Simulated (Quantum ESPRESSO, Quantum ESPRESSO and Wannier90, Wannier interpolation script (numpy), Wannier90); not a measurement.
**1T VSe2 monolayer: anomalous Hall and Nernst conductivities from Wannier functions**

Wanted: a Wannier model of 1T VSe2 monolayer with spin–orbit coupling, checked against the run, and its Hall response.

Method: PBE with U = 3.2 eV on V, plane waves, spinors with spin–orbit coupling; Wannier interpolation, in Quantum ESPRESSO and Wannier90.

**1. Set-up**

The cell holds 3 atoms: 1 V and 2 Se. Cell: a = 3.746 Å, b = 3.746 Å, c = 16.150 Å, α = 90.0°, β = 90.0°, γ = 120.0°. own sheet built from covalent radii, 13 A of vacuum; start for a relaxation. Vacuum lies along c.

 

**2. Coarse relaxation**

The built sheet is only a guess, so atoms and in-plane cell are relaxed first, cheaply: no spin–orbit coupling and a coarse mesh. The height of the cell is held.

File relax.in:

```
&control
  calculation = 'vc-relax', prefix = 'w', outdir = './tmp', pseudo_dir = './pseudo', forc_conv_thr = 2e-03, etot_conv_thr = 1e-5, nstep = 45
/
&system
  ibrav = 0, nat = 3, ntyp = 2
  ecutwfc = 77
  occupations = 'smearing', smearing = 'fd', degauss = 0.003675
  nspin = 2
  starting_magnetization(1) = 0.231
/
&electrons
  conv_thr = 1e-09, mixing_beta = 0.4, electron_maxstep = 100
/
&ions
/
&cell
  cell_dofree = '2Dxy', press_conv_thr = 2.0
/
CELL_PARAMETERS angstrom
 3.7455600000 0.0000000000 0.0000000000
 -1.8727800000 3.2437500000 0.0000000000
 0.0000000000 0.0000000000 16.1500000000
ATOMIC_SPECIES
 V 1.0 V.upf
 Se 1.0 Se.upf
ATOMIC_POSITIONS crystal
 V 0.0000000000 0.0000000000 0.5000000000
 Se 0.3333333300 0.6666666700 0.5975376400
 Se 0.6666666700 0.3333333300 0.4024623600
K_POINTS automatic
 5 5 1 0 0 0
HUBBARD ortho-atomic
 U V-3d 3.2
```

The run is started by

```bash
$ OMP_NUM_THREADS=1 mpirun -n 4 pw.x -nk 4 -in relax.in > relax.out
```

The log of the run:

```text
[excerpt: banner, timings and solver notes left out]
Program PWSCF v.7.5 starts
     bravais-lattice index     =            0
     lattice parameter (alat)  =       7.0781  a.u.
     unit-cell volume          =    1324.1380 (a.u.)^3
     number of atoms/cell      =            3
     number of atomic types    =            2
     number of electrons       =        45.00
     number of Kohn-Sham states=           28
[...]
Called by h_psi:
                                        0.00s GPU  (    2325 calls)
     General routines
     Parallel routines
     Hubbard U routines
=------------------------------------------------------------------------------=
   JOB DONE.
=------------------------------------------------------------------------------=
=------------------------------------------------------------------------------=
   JOB DONE.
=------------------------------------------------------------------------------=
[key lines of the parts left out:]
!    total energy              =    -632.48667917 Ry
total magnetization       =     1.16 Bohr mag/cell
the Fermi energy is     0.4164 ev
convergence has been achieved in  23 iterations
```

Wall time 8.3 min (4 MPI ranks of Arm Neoverse V1, shared host); 33 min of CPU time.

Over 12 geometries the lattice constant goes from 3.746 to 3.464 Å and the thickness between the outer atoms from 3.15 to 3.14 Å; the total force ends at 0.18 eV/Å.

**3. Relaxation**

A finer mesh and a tighter force limit carry the relaxation on; a new start also renews the basis for the changed cell.

File relax.in:

```
&control
  calculation = 'vc-relax', prefix = 'w', outdir = './tmp', pseudo_dir = './pseudo', forc_conv_thr = 4e-04, etot_conv_thr = 1e-5, nstep = 45
/
&system
  ibrav = 0, nat = 3, ntyp = 2
  ecutwfc = 77
  occupations = 'smearing', smearing = 'fd', degauss = 0.003675
  nspin = 2
  starting_magnetization(1) = 0.231
/
&electrons
  conv_thr = 1e-09, mixing_beta = 0.4, electron_maxstep = 100
/
&ions
/
&cell
  cell_dofree = '2Dxy', press_conv_thr = 0.5
/
CELL_PARAMETERS angstrom
 3.4638644491 0.0000000000 0.0000000000
 -1.7319322246 2.9997946082 0.0000000000
 0.0000000000 0.0000000000 16.1500000000
ATOMIC_SPECIES
 V 1.0 V.upf
 Se 1.0 Se.upf
ATOMIC_POSITIONS crystal
 V 0.0000000000 0.0000000000 0.5000000000
 Se 0.3333333333 0.6666666667 0.5970834157
 Se 0.6666666667 0.3333333333 0.4029165843
K_POINTS automatic
 7 7 1 0 0 0
HUBBARD ortho-atomic
 U V-3d 3.2
```

The log of the run:

```text
[excerpt: banner, timings and solver notes left out]
[banner, memory and clock lines left out]
     bravais-lattice index     =            0
     lattice parameter (alat)  =       6.5458  a.u.
     unit-cell volume          =    1132.4565 (a.u.)^3
     number of atoms/cell      =            3
     number of atomic types    =            2
     number of electrons       =        45.00
[...]
total   stress  (Ry/bohr**3)                   (kbar)     P=       -0.61
   0.00001249   0.00000000   0.00000000            1.84        0.00        0.00
   0.00000000   0.00001249   0.00000000            0.00        1.84        0.00
   0.00000000   0.00000000  -0.00003741            0.00        0.00       -5.50
     XML data file, charge density, pseudopotentials, collected wavefunctions
                                        0.00s GPU  (    1694 calls)
     Hubbard U routines
     Hubbard U routines
[key lines of the parts left out:]
!    total energy              =    -632.48618041 Ry
total magnetization       =     1.31 Bohr mag/cell
the Fermi energy is     0.5059 ev
convergence has been achieved in  20 iterations
```

It took 5.4 min on 4 MPI ranks; 22 min of CPU time.

Over 7 geometries the lattice constant goes from 3.464 to 3.444 Å and the thickness between the outer atoms from 3.14 to 3.16 Å; the total force ends at 0.12 eV/Å.

**4. Self-consistent run**

Without spin–orbit coupling the anomalous Hall conductivity of a collinear magnet vanishes, so the run uses two-component states. It also sets the energy scale for the windows of the Wannier step. With the coupling on, the direction of the moments lowers the symmetry and decides which components may be finite.

Starting order: parallel moments, majority spin along (0.00, 0.00, 1.00).

File scf.in:

```
&control
  calculation = 'scf', prefix = 'w', outdir = './tmp', pseudo_dir = './pseudo'
/
&system
  ibrav = 0, nat = 3, ntyp = 2
  ecutwfc = 73
  occupations = 'smearing', smearing = 'mp', degauss = 0.009996
  nbnd = 59
  noncolin = .true., lspinorb = .true.
  starting_magnetization(1) = 0.231, angle1(1) = 0.0000, angle2(1) = 0.0000
/
&electrons
  conv_thr = 1e-09, mixing_beta = 0.4, mixing_mode = 'plain', electron_maxstep = 100
/
CELL_PARAMETERS angstrom
 3.44421500 0.00000000 0.00000000
 -1.72210750 2.98277769 0.00000000
 0.00000000 0.00000000 16.15000000
ATOMIC_SPECIES
 V 1.0 V.upf
 Se 1.0 Se.upf
ATOMIC_POSITIONS crystal
 V -0.00000000 -0.00000000 0.50000000
 Se 0.33333333 0.66666667 0.59773917
 Se 0.66666667 0.33333333 0.40226083
K_POINTS automatic
 9 9 1 0 0 0
HUBBARD ortho-atomic
 U V-3d 3.2
```

The run is started by

```bash
$ OMP_NUM_THREADS=1 mpirun -n 4 pw.x -nk 4 -in scf.in > scf.out
```

The log of the run:

```text
[excerpt: banner, timings and solver notes left out]
[banner, memory and clock lines left out]
     bravais-lattice index     =            0
     lattice parameter (alat)  =       6.5086  a.u.
     unit-cell volume          =    1119.6448 (a.u.)^3
     number of atoms/cell      =            3
     number of atomic types    =            2
     number of electrons       =        45.00
     number of Kohn-Sham states=           59
     kinetic-energy cutoff     =      73.0000  Ry
     charge density cutoff     =     292.0000  Ry
     scf convergence threshold =      1.0E-09
     mixing beta               =       0.4000
     number of iterations used =            8  plain     mixing
     Exchange-correlation= PBE
                           (   1   4   3   4   0   0   0)
     Noncollinear calculation with spin-orbit
     Hubbard projectors: ortho-atomic
     Hubbard parameters of DFT+U (Dudarev formulation) in eV:
     U(V-3d) =  3.2000
     Internal variables: lda_plus_u =T, lda_plus_u_kind = 0
     Internal variables: orbital_resolved =F, hub_pot_fix =F, apply_U = F
     celldm(1)=   6.508623  celldm(2)=   0.000000  celldm(3)=   0.000000
     celldm(4)=   0.000000  celldm(5)=   0.000000  celldm(6)=   0.000000
     crystal axes: (cart. coord. in units of alat)
               a(1) = (   1.000000   0.000000   0.000000 )
               a(2) = (  -0.500000   0.866025   0.000000 )
               a(3) = (   0.000000   0.000000   4.689022 )
     reciprocal axes: (cart. coord. in units 2 pi/alat)
               b(1) = (  1.000000  0.577350 -0.000000 )
               b(2) = (  0.000000  1.154701  0.000000 )
               b(3) = (  0.000000 -0.000000  0.213264 )
     PseudoPot. # 1 for V  read from file:
     ./pseudo/V.upf
     Pseudo is Norm-conserving + core correction, Zval = 13.0
     Generated using ONCVPSP code by D. R. Hamann
     PseudoPot. # 2 for Se read from file:
     ./pseudo/Se.upf
     Pseudo is Norm-conserving + core correction, Zval = 16.0
     Generated using ONCVPSP code by D. R. Hamann
     atomic species   valence    mass     pseudopotential
     V                13.00     1.00000     V ( 1.00)
     Se               16.00     1.00000     Se( 1.00)
     12 Sym. Ops., with inversion, found
   Cartesian axes
     site n.     atom                  positions (alat units)
         1        V      tau(   1) = (   0.0000000   0.0000000   2.3445110  )
[... cut ...]
   -46.4243 -46.4238 -46.4109 -46.4106 -46.4016 -46.4012 -39.0348 -38.5742
   -38.4306 -37.0161 -36.5677 -36.1538 -12.0646 -11.9127 -11.7605 -11.6143
    -3.7874  -3.5806  -3.4634  -3.3020  -2.8684  -2.2422  -2.0807  -2.0393
    -1.7904  -1.5182  -1.1762  -0.9861  -0.2213   0.1958   1.1934   2.2522
     3.2132   3.2405   3.2731   3.6515   4.4739   4.5722   7.1144   7.3340
     7.3952   7.4789   7.8202
          k = 0.2222 0.5132 0.0000 ( 11808 PWs)   bands (ev):
   -64.7602 -62.7718 -47.3971 -47.3969 -47.3581 -47.3578 -47.3138 -47.3135
   -47.3020 -47.3017 -46.5258 -46.5256 -46.4675 -46.4673 -46.4528 -46.4523
   -46.4245 -46.4239 -46.4108 -46.4105 -46.4013 -46.4011 -39.0403 -38.5726
   -38.4369 -37.0219 -36.5746 -36.1515 -11.7155 -11.6217 -11.5567 -11.4738
    -4.2815  -3.9125  -3.6629  -3.4515  -2.9199  -2.3874  -2.2365  -2.0243
    -1.9465  -1.7006  -1.5909  -1.3755  -0.3993   0.1359   1.2059   2.4211
     3.1895   3.2482   3.4979   3.9059   4.3527   4.5634   6.8855   7.2576
     7.3826   7.6467   8.1111
          k = 0.3333 0.5774 0.0000 ( 11817 PWs)   bands (ev):
   -64.7599 -62.7717 -47.3971 -47.3969 -47.3581 -47.3578 -47.3136 -47.3135
   -47.3019 -47.3017 -46.5258 -46.5257 -46.4676 -46.4673 -46.4526 -46.4523
   -46.4242 -46.4239 -46.4107 -46.4105 -46.4012 -46.4011 -39.0420 -38.5721
   -38.4394 -37.0235 -36.5772 -36.1507 -11.5835 -11.5798 -11.4268 -11.4264
    -3.8574  -3.8327  -3.4798  -3.4379  -3.3681  -3.2080  -2.3718  -2.3180
    -1.9337  -1.8109  -1.5333  -1.5090  -0.5574   0.1798   1.2472   2.7340
     2.7554   3.6132   3.6780   4.0559   4.0574   4.1717   6.9358   7.3382
     7.7924   7.8030   8.1731
     the Fermi energy is     0.1390 ev
!    total energy              =    -632.37583641 Ry
     estimated scf accuracy    <          1.6E-10 Ry
     smearing contrib. (-TS)   =      -0.00055635 Ry
     internal energy E=F+TS    =    -632.37528005 Ry
     The total energy is F=E-TS. E is the sum of the following terms:
     one-electron contribution =   -2028.34765788 Ry
     hartree contribution      =    1009.62921375 Ry
     xc contribution           =    -119.71462938 Ry
     ewald contribution        =     505.86764403 Ry
     Hubbard energy            =       0.19014943 Ry
     total magnetization       =     0.00    -0.00     1.55 Bohr mag/cell
     absolute magnetization    =     2.55 Bohr mag/cell
     convergence has been achieved in  93 iterations
     XML data file, charge density, pseudopotentials, collected wavefunctions
                                        0.00s GPU  (    1362 calls)
     Hubbard U routines
Note: The following floating-point exceptions are signalling: IEEE_UNDERFLOW_FLAG
Note: The following floating-point exceptions are signalling: IEEE_UNDERFLOW_FLAG
Note: The following floating-point exceptions are signalling: IEEE_UNDERFLOW_FLAG
Note: The following floating-point exceptions are signalling: IEEE_UNDERFLOW_FLAG
Note: The following floating-point exceptions are signalling: IEEE_UNDERFLOW_FLAG
Note: The following floating-point exceptions are signalling: IEEE_UNDERFLOW_FLAG
Note: The following floating-point exceptions are signalling: IEEE_UNDERFLOW_FLAG
```

Elapsed: 15 min, on 4 MPI ranks.

Read from the output:

```
Fermi energy           : 0.139 eV
magnetization          : 0, 0, 1.55 μB
absolute magnetization : 2.55 μB
```

Spin moment in the sphere by atom:

```tsv
atom	x (μB)	y (μB)	z (μB)	size
V1	0.00	0.00	1.77	1.77
Se2	0.00	0.00	-0.17	0.17
Se3	0.00	0.00	-0.17	0.17
```

The run ends ferromagnetic, in the typed pattern.

**5. Reference path**

A path that lies mostly off the mesh serves as the test of the interpolation.

File bands.in:

```
&control
  calculation = 'bands', prefix = 'w', outdir = './tmp', pseudo_dir = './pseudo', verbosity = 'low'
/
&system
  ibrav = 0, nat = 3, ntyp = 2
  ecutwfc = 73
  occupations = 'smearing', smearing = 'mp', degauss = 0.009996
  nbnd = 59
  noncolin = .true., lspinorb = .true.
  starting_magnetization(1) = 0.231, angle1(1) = 0.0000, angle2(1) = 0.0000
/
&electrons
  conv_thr = 1e-09, mixing_beta = 0.4, mixing_mode = 'plain', electron_maxstep = 100, diago_full_acc = .true.
/
CELL_PARAMETERS angstrom
 3.44421500 0.00000000 0.00000000
 -1.72210750 2.98277769 0.00000000
 0.00000000 0.00000000 16.15000000
ATOMIC_SPECIES
 V 1.0 V.upf
 Se 1.0 Se.upf
ATOMIC_POSITIONS crystal
 V -0.00000000 -0.00000000 0.50000000
 Se 0.33333333 0.66666667 0.59773917
 Se 0.66666667 0.33333333 0.40226083
K_POINTS crystal_b
4
 0.00000000 0.00000000 0.00000000 10
 0.50000000 0.00000000 0.00000000 10
 0.33333333 0.33333333 0.00000000 10
 0.00000000 0.00000000 0.00000000 10
HUBBARD ortho-atomic
 U V-3d 3.2
```

The run is started by

```bash
$ OMP_NUM_THREADS=1 mpirun -n 4 pw.x -nk 4 -in bands.in > bands.out
```

The log of the run:

```text
[excerpt: banner, timings and solver notes left out]
[banner, memory and clock lines left out]
     bravais-lattice index     =            0
     lattice parameter (alat)  =       6.5086  a.u.
     unit-cell volume          =    1119.6448 (a.u.)^3
     number of atoms/cell      =            3
     number of atomic types    =            2
     number of electrons       =        45.00
     number of Kohn-Sham states=           59
     kinetic-energy cutoff     =      73.0000  Ry
     charge density cutoff     =     292.0000  Ry
     Exchange-correlation= PBE
[...]
-47.3025 -47.3023 -46.5278 -46.5274 -46.4696 -46.4692 -46.4529 -46.4526
   -46.4244 -46.4241 -46.4116 -46.4115 -46.4024 -46.4022 -39.0044 -38.5827
   -38.3975 -36.9841 -36.5315 -36.1666 -13.3531 -13.2428 -12.5005 -12.3176
    -4.5678  -3.8749  -2.0447  -1.6765  -1.1196  -0.9869  -0.9811  -0.7858
    -0.7219  -0.5890   0.2220   1.0182   1.2448   1.3468   1.5749   2.9869
     3.0013   3.3185   3.5565   3.7067   4.3710   4.5122   5.0906   5.2693
     5.7912   5.8100   6.4929
     XML data file, pseudopotentials, collected wavefunctions
                                        0.00s GPU  (     615 calls)
     Hubbard U routines
     Hubbard U routines
```

The job ended after 3.9 min (4 MPI ranks; 16 min of CPU time).

**6. States on the Wannier mesh**

This interface needs every point of a uniform mesh, without symmetry, and many empty states for the outer window.

File nscf.in:

```
&control
  calculation = 'nscf', prefix = 'w', outdir = './tmp', pseudo_dir = './pseudo', verbosity = 'low'
/
&system
  ibrav = 0, nat = 3, ntyp = 2
  ecutwfc = 73
  occupations = 'smearing', smearing = 'mp', degauss = 0.009996
  nbnd = 122
  noncolin = .true., lspinorb = .true.
  starting_magnetization(1) = 0.231, angle1(1) = 0.0000, angle2(1) = 0.0000
  nosym = .true., noinv = .true.
/
&electrons
  conv_thr = 1e-09, mixing_beta = 0.4, mixing_mode = 'plain', electron_maxstep = 100, diago_full_acc = .true.
/
CELL_PARAMETERS angstrom
 3.44421500 0.00000000 0.00000000
 -1.72210750 2.98277769 0.00000000
 0.00000000 0.00000000 16.15000000
ATOMIC_SPECIES
 V 1.0 V.upf
 Se 1.0 Se.upf
ATOMIC_POSITIONS crystal
 V -0.00000000 -0.00000000 0.50000000
 Se 0.33333333 0.66666667 0.59773917
 Se 0.66666667 0.33333333 0.40226083
K_POINTS crystal
25
 0.0000000000 0.0000000000 0.0000000000 0.04000000
 0.0000000000 0.2000000000 0.0000000000 0.04000000
 0.0000000000 0.4000000000 0.0000000000 0.04000000
 ... (the rest of the uniform mesh)
HUBBARD ortho-atomic
 U V-3d 3.2
```

The run is started by

```bash
$ OMP_NUM_THREADS=1 mpirun -n 4 pw.x -nk 4 -in nscf.in > nscf.out
```

The log of the run:

```text
[excerpt: banner, timings and solver notes left out]
[banner, memory and clock lines left out]
     bravais-lattice index     =            0
     lattice parameter (alat)  =       6.5086  a.u.
     unit-cell volume          =    1119.6448 (a.u.)^3
     number of atoms/cell      =            3
     number of atomic types    =            2
     number of electrons       =        45.00
     number of Kohn-Sham states=          122
     kinetic-energy cutoff     =      73.0000  Ry
     charge density cutoff     =     292.0000  Ry
[...]
13.8685  13.9030  14.2405  14.3034  14.6477  14.6717  15.2364  15.2569
    15.3421  15.3550  15.6926  15.7507  16.1993  16.2564  16.4358  16.4532
    17.3169  17.3459  17.9483  17.9562  18.0627  18.1033  18.2511  18.3498
    18.9658  19.0367  19.3505  19.4957  19.5095  19.5931  20.0217  20.1870
    20.8084  20.8631  20.9490  21.0045  21.8402  21.8746  22.6319  22.8032
    22.9405  22.9851
     the Fermi energy is     0.2045 ev
     (compare with:     0.1390 eV, computed in scf)
     XML data file, pseudopotentials, collected wavefunctions
                                        0.00s GPU  (     530 calls)
     Hubbard U routines
     Hubbard U routines
```

Run time: 11 min. Hardware: 4 MPI ranks.

**7. The interface to Wannier90**

Overlaps between neighbouring points give spreads and the position operator; the spin matrices serve the spin current.

File pw2wan.in:

```
&inputpp
  outdir = './tmp', prefix = 'w', seedname = 'w'
  write_mmn = .true., write_amn = .true., write_spn = .true., spn_formatted = .true.
/
```

The run is started by

```bash
$ OMP_NUM_THREADS=1 mpirun -n 4 pw2wannier90.x -in pw2wan.in > pw2wannier90.out
```

The log of the run:

```text
[excerpt: banner, timings and solver notes left out]
[banner, memory and clock lines left out]
     Reading nscf_save data
     ./tmp/w.save/
     IMPORTANT: XC functional enforced from input :
     Exchange-correlation= PBE
                           (   1   4   3   4   0   0   0)
     Any further DFT definition will be discarded
     Please, verify this is what you really want
     Reading collected, re-writing distributed wavefunctions
      Spin CASE ( non-collinear )
  Wannier mode is: standalone
  -----------------
  *** Reading nnkp
  -----------------
[...]
0.000000    0.000000    2.344511  2  1  1    1.000000
[... cut ...]
  *** Compute  A projections
  Number of local k points =       25
  AMN calculated
  ---------------
  *** Compute  M
  ---------------
  Number of local k points =       25
  MMN calculated
  ------------------
  *** Compute  Spin
  ------------------
  Number of local k points =       25
  SPIN calculated
  *** Orbital terms are not computed
  *** SHC terms are not computed
  ----------------
  *** Write bands
  ----------------
  *** Plot info is not printed
  *** Parity info is not printed
  ------------
  *** Stop pp
  ------------
     Internal routines:
     Internal routines:
```

Wall time 55 s (4 MPI ranks).

(Continued in part 2 of 3.)

[Logs and program files are shortened in this print: banners, set-up blocks, solver, clock and traceback lines can be left out without a mark of their own.]

[Logs are printed without paths, hosts, clocks, repeated set-up lines and the standing remarks that a program may print on its own settings, such as how far it seeks lower states.]

[Hosts, paths, dates, database ids (printed as entryN), source tags and the programs' standing remarks are cut or masked in the printed files.]

[Where a cell is said to come from a database of computed structures, the database is the Materials Project.]

[Lattice constants of own cells that a recipe calls measured were typed without a cited source.]
